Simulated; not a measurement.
# λ, α²F and ρ(T) of Ag-Pd-Ag stack of (111) layers

Question: is the lattice of Ag-Pd-Ag stack of (111) layers stable, and if so, what are its coupling constant and resistivity?

Method: DFT PBEsol, scalar-relativistic, plane waves, PAW.

## 1. Starting point

The cell holds 3 atoms: 2 Ag and 1 Pd. Cell: a = 2.751 Å, b = 2.751 Å, c = 15.492 Å, α = 90.0°, β = 90.0°, γ = 120.0°. Vacuum lies along c.

## 2. Relaxation

Lattice constant and positions set the bands and the force constants, so the cell is relaxed first.

input.yaml reads:

```yaml
crystal:
  lattice:
    - [2.75065, 0.0, 0.0]
    - [-1.37532, 2.38213, 0.0]
    - [0.0, 0.0, 15.49179]
  atoms:
    - { symbol: Ag, position: [0.0, 0.0, 0.35502687] }
    - { symbol: Pd, position: [0.33333333, 0.66666667, 0.5] }
    - { symbol: Ag, position: [0.66666667, 0.33333333, 0.64497313] }
  periodic: [true, true, false]
kpoints:
  mp_grid: { grid: [12, 12, 1] }
hamiltonian:
  xc: pbesol
scf:
  occupations: { method: gaussian, width: 0.1 }
output:
  forces: true
  stress: true
  eigenvalues: true
relax:
  adjacent_minimum: "off"
  f_tol: 0.005
  max_steps: 80
  cell: { stress_2d_tol: 0.02 }
```

On the command line:

```console
> dft run input.yaml --threads 4 --pin off --max-ram 16384MiB --backend cpu --events-out ev --progress --plain --runs-dir out
```

Numbers of over 12 decimals in the logs are rounded to 6 here.

The program printed:

```text
Warning: crystal.periodic: the lattice vector that does not repeat stood 0.000° off the slab's normal, 15.492 Å along it as the deck builds it. The run solves the slab on a vector along the normal, 32.784 Å long, with every atom where it was (on the deck's vector they left 11.00 Å outside them, and the widest stretch free of ions among them is 2.25 Å). A fractional position that the run reports is one of the run's ce [...]
crystal.periodic: the lattice vector that does not repeat stood 0.000° off the slab's normal, 15.492 Å along it as the deck builds it. The run solves the slab on a vector along the normal, 32.784 Å long, with every atom where it was (on the deck's vector they left 11.00 Å outside them, and the widest stretch free of ions among them is 2.25 Å). A fractional position that the run reports is one of the run's cell, which [...]
Engine: dft, aarch64-unknown-linux-gnu
Pseudopotentials: kind: paw
Pseudopotential: Ag, paw, valence charge 19, recommended cutoff 420 eV (normal), Ag.paw
Pseudopotential: Pd, paw, valence charge 18, recommended cutoff 420 eV (normal), Pd.paw
Functional definition: PBEsol
  exchange = pbesol_x
  correlation = pbesol_c
Crystal: 3 atoms, lattice volume = 214.811 Å³
Basis set: ecut = 420 eV, 4207 PW (Γ), exchange–correlation on 40×40×450 points (8 copies of the dense FFT grid, shifted against one another)
Bands: 34, of which v1, the nominal top of the filled ones, is band 28 counted from 1 (27 counted from 0)
Symmetry: 12 space group operations
Space group: P-3m1 (ITA 164), of the structure as read, at distance tolerance 6.0e-5 Å
k-points: 19 of 144
Non-local potential: Ag, projectors of the file, l = 0: 3, l = 1: 2, l = 2: 2, l = 3: 1
Non-local potential: Pd, projectors of the file, l = 0: 2, l = 1: 2, l = 2: 2, l = 3: 1
PAW form: soft (Blöchl's): semilocal exchange-correlation on the pseudo side does not see the compensation charge
PAW frozen core: Ag, regenerated for the run's functional, and the local potential with it (the file was generated under x = pbe(κ = 0.804, μ = 0.219515), c = pbe(β = 0.066725))
PAW frozen core: Pd, regenerated for the run's functional, and the local potential with it (the file was generated under x = pbe(κ = 0.804, μ = 0.219515), c = pbe(β = 0.066725))
PAW one-centre angular grid: Ag, 590 points (default); XC on 64 Gauss nodes
PAW one-centre angular grid: Pd, 590 points (default); XC on 64 Gauss nodes
Initial density: superposition of atomic densities (neutral atoms: chi_scale 0, normalization atom), corrected by the library's trained network
Initial wavefunctions: pseudopotential atomic-orbital guess
Functional: x = pbesol(κ = 0.804, μ = 0.123457), c = pbesol(β = 0.046)
SCF iter   1: F=—  HF=-21950.354932 eV  |F-HF|=—  |Δ(HF+E_count)|=         —  Δρ=4.60e-3  dr2=4.00e-2  ethr=1.77e-3  ⟨swp⟩=16.3  Hψ=5237  notcnv=0
preconditioner: auto → LDOS  [insulator: Δε(μ)=0.149 eV  Ē_g=8.821 eV  σ=0.100 eV  W_gap=0.57  n_scr=22 (ndim 8)  ℏωp=14.3 eV  f_vac=0.745  D(μ)=1.53/eV (n_scr^D=10)  ε∞_Penn≈3.6  β→1.0]
SCF iter   2: F=—  HF=-21950.370753 eV  |F-HF|=—  |Δ(HF+E_count)|=   1.58e-2  Δρ=6.79e-3  dr2=8.39e-2  ethr=7.14e-5  ⟨swp⟩=3.4  Hψ=1844  notcnv=0  defer=21
SCF iter   3: F=—  HF=-21950.345103 eV  |F-HF|=—  |Δ(HF+E_count)|=   2.57e-2  Δρ=4.45e-4  dr2=3.10e-4  ethr=7.14e-5  ⟨swp⟩=2.6  Hψ=1322  notcnv=0  defer=21
SCF iter   4: F=—  HF=-21950.344904 eV  |F-HF|=—  |Δ(HF+E_count)|=   1.98e-4  Δρ=1.38e-4  dr2=4.40e-5  ethr=5.53e-7  ⟨swp⟩=4.1  Hψ=1778  notcnv=0  defer=21
SCF iter   5: F=—  HF=-21950.344881 eV  |F-HF|=—  |Δ(HF+E_count)|=   2.29e-5  Δρ=3.55e-5  dr2=2.76e-6  ethr=7.86e-8  ⟨swp⟩=3.3  Hψ=1423  notcnv=0  defer=20
SCF iter   6: F=—  HF=-21950.344883 eV  |F-HF|=—  |Δ(HF+E_count)|=   1.54e-6  Δρ=1.27e-5  dr2=9.00e-7  ethr=4.92e-9  ⟨swp⟩=3.8  Hψ=1523  notcnv=0  defer=20
iter 7 did not close the SCF: its close was put off until two iterations running show no level that it waits for move by more than its bar (scf_convergence_deferred on its scf_iter line)
SCF iter   7: F=-21950.344884 eV  HF=-21950.344883 eV  |F-HF|=8.98e-8  |Δ(HF+E_count)|=   4.64e-7  Δρ=3.48e-6  dr2=9.18e-8  ethr=1.79e-10  ⟨swp⟩=17.6  Hψ=4729  notcnv=0
iter 8 did not close the SCF: its close was put off until two iterations running show no level that it waits for move by more than its bar (scf_convergence_deferred on its scf_iter line)
SCF iter   8: F=-21950.344884 eV  HF=-21950.344884 eV  |F-HF|=4.12e-9  |Δ(HF+E_count)|=   1.32e-7  Δρ=1.43e-6  dr2=1.33e-8  ethr=1.64e-10  ⟨swp⟩=8.5  Hψ=3103  notcnv=0
SCF iter   9: F=-21950.344884 eV  HF=-21950.344884 eV  |F-HF|=3.90e-9  |Δ(HF+E_count)|=  8.66e-10  Δρ=3.77e-7  dr2=4.08e-10  ethr=2.38e-11  ⟨swp⟩=5.0  Hψ=2468  notcnv=0
SCF 1 converged in 9 iterations: F = -21950.344884 eV  dr2 = 4.08e-10
  greatest PAW one-centre occupation: 1.001 electrons in one spin orbital (limit 2), on the Ag atom at site 2 (counted from 0), in its partial waves of l = 0
relax step   1: F+E_penalty+E_count = -21950.34488356 eV  Δ(F+E_penalty+E_count) = +0.000e0 eV  max|allowed force component| = 3.692e-1 eV/Å  Δτ_max = 0.0000 Å  P = +3.269 N/m  Ω = 214.811 Å³  fix = [c, alpha, beta]  reactions: c +0.000 N/m  (9 SCF iters, dr2 threshold 1.00e-7 eV, accepted)
Crystal: 3 atoms, lattice volume = 219.339 Å³
Basis set: ecut = 420 eV, 4333 PW (Γ), exchange–correlation on 40×40×450 points (8 copies of the dense FFT grid, shifted against one another)
Initial density: handed on by an earlier stage of this run
Initial wavefunctions: those handed on with the density
iter 1 solved again at ethr=4.85e-5 eV; its pass at ethr=3.10e-3 eV (dr2=2.72e-2 eV) is discarded
SCF iter   1: F=—  HF=-21950.369159 eV  |F-HF|=—  |Δ(HF+E_count)|=         —  Δρ=3.05e-3  dr2=2.03e-2  ethr=4.85e-5  ⟨swp⟩=4.3  Hψ=4917  notcnv=0
preconditioner: auto → LDOS  [metal: Δε(μ)=0.093 eV  Ē_g=8.649 eV  σ=0.100 eV  W_gap=0.41  n_scr=22 (ndim 8)  ℏωp=14.2 eV  f_vac=0.742  D(μ)=1.85/eV (n_scr^D=12)  β→1.0]
SCF iter   2: F=—  HF=-21950.372953 eV  |F-HF|=—  |Δ(HF+E_count)|=   3.79e-3  Δρ=3.33e-3  dr2=3.91e-2  ethr=3.63e-5  ⟨swp⟩=2.9  Hψ=1486  notcnv=0
SCF iter   3: F=—  HF=-21950.363895 eV  |F-HF|=—  |Δ(HF+E_count)|=   9.06e-3  Δρ=5.17e-4  dr2=9.39e-4  ethr=3.63e-5  ⟨swp⟩=3.0  Hψ=1391  notcnv=0
SCF iter   4: F=—  HF=-21950.364042 eV  |F-HF|=—  |Δ(HF+E_count)|=   1.47e-4  Δρ=1.89e-4  dr2=8.27e-5  ethr=1.68e-6  ⟨swp⟩=3.1  Hψ=1445  notcnv=0
SCF iter   5: F=—  HF=-21950.364012 eV  |F-HF|=—  |Δ(HF+E_count)|=   2.93e-5  Δρ=5.04e-5  dr2=1.25e-5  ethr=1.48e-7  ⟨swp⟩=3.7  Hψ=1430  notcnv=0
[...]
SCF iter   5: F=—  HF=-21950.373446 eV  |F-HF|=—  |Δ(HF+E_count)|=   6.08e-7  Δρ=1.82e-5  dr2=1.38e-6  ethr=1.16e-8  ⟨swp⟩=3.8  Hψ=1514  notcnv=0
SCF iter   6: F=—  HF=-21950.373446 eV  |F-HF|=—  |Δ(HF+E_count)|=   4.73e-7  Δρ=1.53e-5  dr2=5.71e-7  ethr=5.36e-10  ⟨swp⟩=13.3  Hψ=3944  notcnv=0
iter 7 did not close the SCF: its close was put off until two iterations running show no level that it waits for move by more than its bar (scf_convergence_deferred on its scf_iter line)
SCF iter   7: F=-21950.373446 eV  HF=-21950.373446 eV  |F-HF|=2.27e-8  |Δ(HF+E_count)|=   6.42e-8  Δρ=6.71e-6  dr2=4.22e-8  ethr=5.36e-10  ⟨swp⟩=7.6  Hψ=2722  notcnv=0
SCF iter   8: F=-21950.373446 eV  HF=-21950.373446 eV  |F-HF|=2.08e-8  |Δ(HF+E_count)|=   1.81e-8  Δρ=1.81e-6  dr2=9.16e-9  ethr=7.54e-11  ⟨swp⟩=4.8  Hψ=2731  notcnv=0
SCF 3 converged in 8 iterations: F = -21950.373446 eV  dr2 = 9.16e-9
relax step   3: F+E_penalty+E_count = -21950.37344643 eV  Δ(F+E_penalty+E_count) = -9.430e-3 eV  max|allowed force component| = 2.485e-2 eV/Å  Δτ_max = 0.0309 Å  P = -0.136 N/m  Ω = 217.782 Å³  energy of the carried Pulay correction = -2.048e-4 eV  fix = [c, alpha, beta]  reactions: c -0.000 N/m  (8 SCF iters, dr2 threshold 3.00e-7 eV, accepted)
[...]
relax step   4: F+E_penalty+E_count = -21950.37358689 eV  Δ(F+E_penalty+E_count) = -1.405e-4 eV  max|allowed force component| = 9.408e-4 eV/Å  Δτ_max = 0.0047 Å  P = +0.043 N/m  Ω = 217.656 Å³  energy of the carried Pulay correction = -1.962e-4 eV  fix = [c, alpha, beta]  reactions: c +0.000 N/m  (8 SCF iters, dr2 threshold 3.86e-8 eV, accepted)
[...]
relax step   5: F+E_penalty+E_count = -21950.37358684 eV  Δ(F+E_penalty+E_count) = +4.841e-8 eV  max|allowed force component| = 4.547e-4 eV/Å  Δτ_max = 0.0004 Å  P = +0.018 N/m  Ω = 217.716 Å³  energy of the carried Pulay correction = -2.003e-4 eV  fix = [c, alpha, beta]  reactions: c +0.000 N/m  (8 SCF iters, dr2 threshold 2.24e-9 eV, accepted)
Initial wavefunctions: pseudopotential atomic-orbital guess (no wavefunctions were taken with the density)
iter 1 solved again at ethr=3.02e-6 eV; its pass at ethr=3.10e-3 eV (dr2=1.69e-3 eV) is discarded
SCF iter   1: F=—  HF=-21950.373235 eV  |F-HF|=—  |Δ(HF+E_count)|=         —  Δρ=5.59e-5  dr2=2.98e-7  ethr=3.02e-6  ⟨swp⟩=4.7  Hψ=6998  notcnv=0
eigensolver tolerance schedule: the retry pair's looser diagonalisation over-reported the residual by 5685.52 of it (diagonalisation noise at an unbounded share of the residual, at the tolerance the schedule requests for it); recorded, not acted on — ethr = c·dr2/N_el stays at c = 1.0e-1
preconditioner: auto → LDOS  [insulator: Δε(μ)=0.133 eV  Ē_g=8.690 eV  σ=0.100 eV  W_gap=0.55  n_scr=22 (ndim 8)  ℏωp=14.2 eV  f_vac=0.744  D(μ)=1.73/eV (n_scr^D=12)  ε∞_Penn≈3.7  β→1.0]
SCF iter   2: F=—  HF=-21950.373772 eV  |F-HF|=—  |Δ(HF+E_count)|=   5.38e-4  Δρ=1.28e-5  dr2=2.94e-7  ethr=5.32e-10  ⟨swp⟩=5.9  Hψ=2681  notcnv=0
SCF iter   3: F=—  HF=-21950.373764 eV  |F-HF|=—  |Δ(HF+E_count)|=   8.49e-6  Δρ=5.20e-6  dr2=4.33e-8  ethr=5.25e-10  ⟨swp⟩=3.1  Hψ=1371  notcnv=0
SCF iter   4: F=—  HF=-21950.373769 eV  |F-HF|=—  |Δ(HF+E_count)|=   5.53e-6  Δρ=1.82e-6  dr2=2.53e-9  ethr=7.74e-11  ⟨swp⟩=3.5  Hψ=1493  notcnv=0
SCF iter   5: F=—  HF=-21950.373772 eV  |F-HF|=—  |Δ(HF+E_count)|=   3.03e-6  Δρ=5.15e-7  dr2=3.93e-10  ethr=4.52e-12  ⟨swp⟩=3.7  Hψ=1469  notcnv=0
SCF iter   6: F=—  HF=-21950.373773 eV  |F-HF|=—  |Δ(HF+E_count)|=   3.03e-7  Δρ=1.52e-7  dr2=5.80e-11  ethr=1.00e-12  ⟨swp⟩=3.4  Hψ=1260  notcnv=0
SCF iter   7: F=—  HF=-21950.373773 eV  |F-HF|=—  |Δ(HF+E_count)|=   3.64e-9  Δρ=3.89e-8  dr2=7.15e-12  ethr=1.00e-12  ⟨swp⟩=1.8  Hψ=860  notcnv=0
iter 8 met the thresholds in force, and the SCF goes on: an eigenvalue changes by 1.82 meV, over its tolerance of 1.01 meV (output.eigenvalues, Limitations)
SCF iter   8: F=-21950.373773 eV  HF=-21950.373773 eV  |F-HF|=1.72e-9  |Δ(HF+E_count)|=  8.73e-11  Δρ=2.82e-8  dr2=1.76e-12  ethr=1.00e-12  ⟨swp⟩=15.7  Hψ=4779  notcnv=0
SCF iter   9: F=-21950.373773 eV  HF=-21950.373773 eV  |F-HF|=8.00e-11  |Δ(HF+E_count)|=   1.54e-9  Δρ=1.41e-8  dr2=4.87e-13  ethr=1.00e-12  ⟨swp⟩=7.2  Hψ=3515  notcnv=0
SCF 6 converged in 9 iterations: F = -21950.373773 eV  dr2 = 4.87e-13
relax step   6: F+E_penalty+E_count = -21950.37377277 eV  Δ(F+E_penalty+E_count) = -1.859e-4 eV  max|allowed force component| = 4.714e-4 eV/Å  Δτ_max = 0.0000 Å  P = +0.012 N/m  Ω = 217.716 Å³  fix = [c, alpha, beta]  reactions: c +0.000 N/m  stress off target by 1.24e-2 N/m on what of the cell is left free  SCF on the basis re-selected at this cell (its energy is not comparable with the rows above)  (9 SCF iters)
basis re-selected at this cell: Δ(F+E_penalty+E_count) = -1.859e-4 eV, ΔP = -0.006 N/m vs the last step (what re-selecting the basis moved, of the pressure what is left beyond the Pulay correction that the steps carried, after the strain that the cell walked since its last selection, with what the two solves' SCF thresholds leave and, on support functions, any second-order correction that the steps lacked; it is no m [...]
SCF converged after 9 iterations
an eigenvalue changed by more than its tolerance at an iteration that met the thresholds in force, so the SCF went on 1 time: the last check found none over its tolerance
Free energy (F): -21950.373773 eV
Harris-Foulkes:  -21950.373773 eV  (|F-HF|=8.00e-11)
Internal energy: -21950.365098 eV  (E = F + TS)
E sigma→0 (E₀):  -21950.369435 eV
Entropy (-TS):   -0.008675 eV (-2.892 meV/atom)
Fermi energy:    -4.754084 eV
--- Per-component energies (eV) ---
  E_band       = -1873.818932
  E_kinetic    = 1569.865900
  E_local      = -261016.419539  (includes V_loc(G=0)·N_el)
  E_nonlocal   = 385.359286
  E_hartree    = 129510.122024
  E_xc         = -534.273447
  E_vxc        = -678.828140  (∫ρ·V_xc dr)
  E_paw        = -11355.149502  (= ΣΔE_a)
  E_vpaw       = -1154.041135  (= ΣTr[D̂ρ^β])
  E_aug_tail   = 0.000788  (compensation charges beyond the density's cutoff)
  E_ewald      = 119489.181390
  E_core_change = 0.948002  (= ΣΔE_core)
  E_smearing   = -0.008675  (= −TS)
  E_closure    = -0.000000  (closes the sum)
  Σ components = -21950.373773   (vs F -21950.373773, Δ=0.00e0)
--- Forces (eV/Å), atoms counted from 1 ---
  atom   1  Ag     0.00000000    -0.00000000     0.00047140
  atom   2  Pd    -0.00000000     0.00000000     0.00000000
  atom   3  Ag    -0.00000000     0.00000000    -0.00047140
  max |Σ_I F_I| component: 5.78e-19 eV/Å
--- 2D stress c σ (N/m, compression-positive) ---
        0.012427      -0.000000      -0.000000
       -0.000000       0.012427      -0.000000
       -0.000000      -0.000000       0.000000
  P = ½ c Tr σ = 0.0124 N/m
--- Band table (eV; the first three rows and the last of 19) ---
  k-point 0: bands = [... 24 lower, -7.8739, -7.0233, -7.0233, -5.8134, -5.5559, -5.5559, -4.2695, -0.2728 (-0.2891°), ... 2 higher]
  k-point 1: bands = [... 24 lower, -7.9106, -7.1276, -6.9128, -5.8048, -5.5721, -5.4783, -3.6696, -0.1049 (-0.1200°), ... 2 higher]
  k-point 2: bands = [... 24 lower, -7.9982, -7.2758, -6.5700, -5.9985, -5.6177, -4.7353, -2.5043, 0.3939 (0.3821°), ... 2 higher]
  k-point 18: bands = [... 24 lower, -6.7113, -6.7113, -5.7420, 0.5004, 0.5004, 0.6588, 0.8544, 1.9255, ... 2 higher]
  ° read free of the cell's end (the report's vacuum.weakly_bound_levels)
--- Relaxed structure (5 steps of the walk, 5 accepted, 1 SCFs on fresh bases) ---
  F+E_penalty+E_count = -21950.37377277 eV   max|allowed force component| = 4.714e-4 eV/Å   (the final SCF, on the basis selected at the relaxed cell)
  cell:  # Å, volume = 217.7159 Å³
    - [2.769183, -2.9062029658923978e-6, 0]
    - [-1.384589, 2.398184, 0]
    - [0, 0, 32.783573]
  atoms:
    - { symbol: Ag, position: [0, 0, 0.166034] }
    - { symbol: Pd, position: [0.333333, 0.666667, 0.236274] }
    - { symbol: Ag, position: [0.666667, 0.333333, 0.306513] }
```

Elapsed: 16 s, on 4 threads of Arm Neoverse V2, shared host; peak memory 0.6 GiB; 61 s of CPU time.

The steps of the relaxation:

```
step  energy less that of the first step (eV)  largest force component (eV/Å)  volume (Å³)
   1                                   0.0000                          0.3692       214.81
   2                                  -0.0191                          0.1854       219.34
   3                                  -0.0286                          0.0248       217.78
   4                                  -0.0287                          0.0009       217.66
   5                                  -0.0287                          0.0005       217.72
  6*                                  -0.0289                          0.0005       217.72
```

Relaxation steps marked * repeat the geometry before them on a plane-wave basis chosen anew for their cell, so energy and pressure can jump there.

The run keeps the 12 symmetry operations that it works with, so distortions that break them were not tested.

```
cell as run  before  after  change
      a (Å)   2.751  2.769  +0.7 %
      b (Å)   2.751  2.769  +0.7 %
```

The atoms that moved most (Å, along periodic axes as changes of fractional coordinates times the final cell, across vacuum about the mean position):

```
atom     dx     dy      dz  length
 Ag3  0.000  0.000   0.057   0.057
 Ag1  0.000  0.000  -0.057   0.057
```

Final coordinates:

```xyz
3
Lattice="2.7692 0.0000 0.0000 -1.3846 2.3982 0.0000 0.0000 0.0000 32.7836" Properties=species:S:1:pos:R:3
Ag    0.0000    0.0000    5.4432
Pd    0.0000    1.5988    7.7459
Ag    1.3846    0.7994   10.0486
```

Numbers from this step:

| Item | Value |
| --- | --- |
| metallic on mesh | yes |
| gap on the k-mesh | 0 eV |

The relaxation ends with a largest force component of 4.7e-4 eV/Å.

## 3. Relaxing tightly for phonons

Phonons are second derivatives about the minimum, so the remaining forces must be small: the thresholds are tightened.

input.yaml reads:

```yaml
crystal:
  lattice:
    - [2.7691829226, -2.9062e-06, 0.0]
    - [-1.3845889444, 2.3981842118, 0.0]
    - [0.0, 0.0, 32.7835731424]
  atoms:
    - { symbol: Ag, position: [0.0, 0.0, 0.1660343692] }
    - { symbol: Pd, position: [0.3333333333, 0.6666666667, 0.2362736657] }
    - { symbol: Ag, position: [0.6666666667, 0.3333333333, 0.3065129621] }
  periodic: [true, true, false]
kpoints:
  mp_grid: { grid: [12, 12, 1] }
hamiltonian:
  xc: pbesol
scf:
  occupations: { method: methfessel_paxton, width: 0.2 }
output:
  forces: true
  stress: true
  eigenvalues: true
  write_density: true
  write_potential: true
  elf: true
  volumetric_format: npy
relax:
  adjacent_minimum: "off"
  f_tol: 0.001
  max_steps: 60
  cell: { stress_2d_tol: 0.002 }
```

The program printed:

```text
[the first part of the log is left out]
  E_vpaw       = -1154.049267  (= ΣTr[D̂ρ^β])
  E_aug_tail   = 0.000788  (compensation charges beyond the density's cutoff)
  E_ewald      = 119496.926009
  E_core_change = 0.948002  (= ΣΔE_core)
  E_smearing   = -0.002845  (= −TS)
  E_closure    = 0.000000  (closes the sum)
  Σ components = -21950.370202   (vs F -21950.370202, Δ=0.00e0)
--- Forces (eV/Å), atoms counted from 1 ---
  atom   1  Ag    -0.00000000     0.00000000    -0.00005229
  atom   2  Pd     0.00000000     0.00000000     0.00000000
  atom   3  Ag     0.00000000    -0.00000000     0.00005229
  max |Σ_I F_I| component: 1.16e-18 eV/Å
--- 2D stress c σ (N/m, compression-positive) ---
       -0.001021      -0.000000       0.000000
        0.000000      -0.001021      -0.000000
        0.000000      -0.000000      -0.000000
  P = ½ c Tr σ = -0.0010 N/m
--- Band table (eV; the first three rows and the last of 19) ---
[...]
° read free of the cell's end (the report's vacuum.weakly_bound_levels)
--- Relaxed structure (2 steps of the walk, 2 accepted, 1 SCFs on fresh bases) ---
[...]
cell:  # Å, volume = 217.6983 Å³
    - [2.769071, -2.9061152078226403e-6, 0]
    - [-1.384533, 2.398087, 0]
    - [0, 0, 32.7835731424]
  atoms:
    - { symbol: Ag, position: [0, 0, 0.166031] }
    - { symbol: Pd, position: [0.333333, 0.666667, 0.236274] }
    - { symbol: Ag, position: [0.666667, 0.333333, 0.306517] }
```

Run time: 9.7 s. Hardware: 4 threads; peak memory 0.61 GiB.

Little changed from the start: no atom moved by 0.005 Å and no cell edge by 0.1 %.

Valence density in the ca plane at fractional y = 0.000, with atoms of Ag within 0.2 Å of it. It is the smooth field of the valence electrons, not physical close to the nuclei.

Values in e/Å³, 5 rows by 16 columns, each cell a mean:
```
 0  0  0  0  1 10  1  0  0  0  0  0  0  0  0  0
 0  0  0  0  0  1  0  1  0  0  1  0  0  0  0  0
 0  0  0  0  0  0  0  1  1  1  1  0  0  0  0  0
 0  0  0  0  0  3  1  0  0  0  0  0  0  0  0  0
 0  0  0  0  1 14  2  0  0  0  0  0  0  0  0  0
```
Columns run along c (16.0 Å, from fractional 0.00 to 0.49 of the cell), rows up along a (2.8 Å). Atoms in or near the plane, at fractional coordinates: Ag at (0.17, 0.00).

ELF in the ca plane at fractional y = 0.000, with atoms of Ag within 0.2 Å of it. It is the smooth field of the valence electrons, not physical close to the nuclei.

Values, 5 rows by 16 columns, each cell a mean:
```
0.00 0.00 0.01 0.08 0.27 0.63 0.29 0.20 0.18 0.17 0.19 0.15 0.05 0.01 0.00 0.00
0.00 0.00 0.01 0.08 0.18 0.30 0.19 0.28 0.23 0.21 0.27 0.15 0.05 0.01 0.00 0.00
0.00 0.00 0.01 0.07 0.17 0.19 0.18 0.34 0.27 0.24 0.33 0.15 0.05 0.01 0.00 0.00
0.00 0.00 0.01 0.08 0.21 0.42 0.22 0.23 0.20 0.19 0.22 0.15 0.05 0.01 0.00 0.00
0.00 0.00 0.01 0.09 0.30 0.71 0.32 0.21 0.18 0.17 0.20 0.15 0.05 0.01 0.00 0.00
```
Columns run along c (16.0 Å, from fractional 0.00 to 0.49 of the cell), rows up along a (2.8 Å). Atoms in or near the plane, at fractional coordinates: Ag at (0.17, 0.00).

Electrostatic potential energy in the ca plane at fractional y = 0.000, with atoms of Ag within 0.2 Å of it. With pseudopotentials it is smooth inside the atoms' cores, unlike the true potential.

Ten even steps from '0' (-35 eV) to '9' (0 eV), each cell a mean:
```
99999999999961000389989999988999999999999999
99999999999974102688878899877899999999999999
99999999999997556888645788644789999999999999
99999999999998888997413788523589999999999999
99999999999998778887524788633689999999999999
99999999999985224788767898766799999999999999
99999999999962000489888999888899999999999999
99999999999850000389999999999999999999999999
```
Columns run along c (16.0 Å, from fractional 0.00 to 0.49 of the cell; values clipped at the 3rd and 97th percentile), rows up along a (2.8 Å). Atoms in or near the plane, at fractional coordinates: Ag at (0.17, 0.00).

[end of part 1 of 5]

[Logs are printed without paths, hosts, clocks, repeated set-up lines and the standing remarks that a program may print on its own settings, such as how far it seeks lower states.]

[Hosts, paths, dates, database ids (printed as entryN), source tags and the programs' standing remarks are cut or masked in the printed files.]
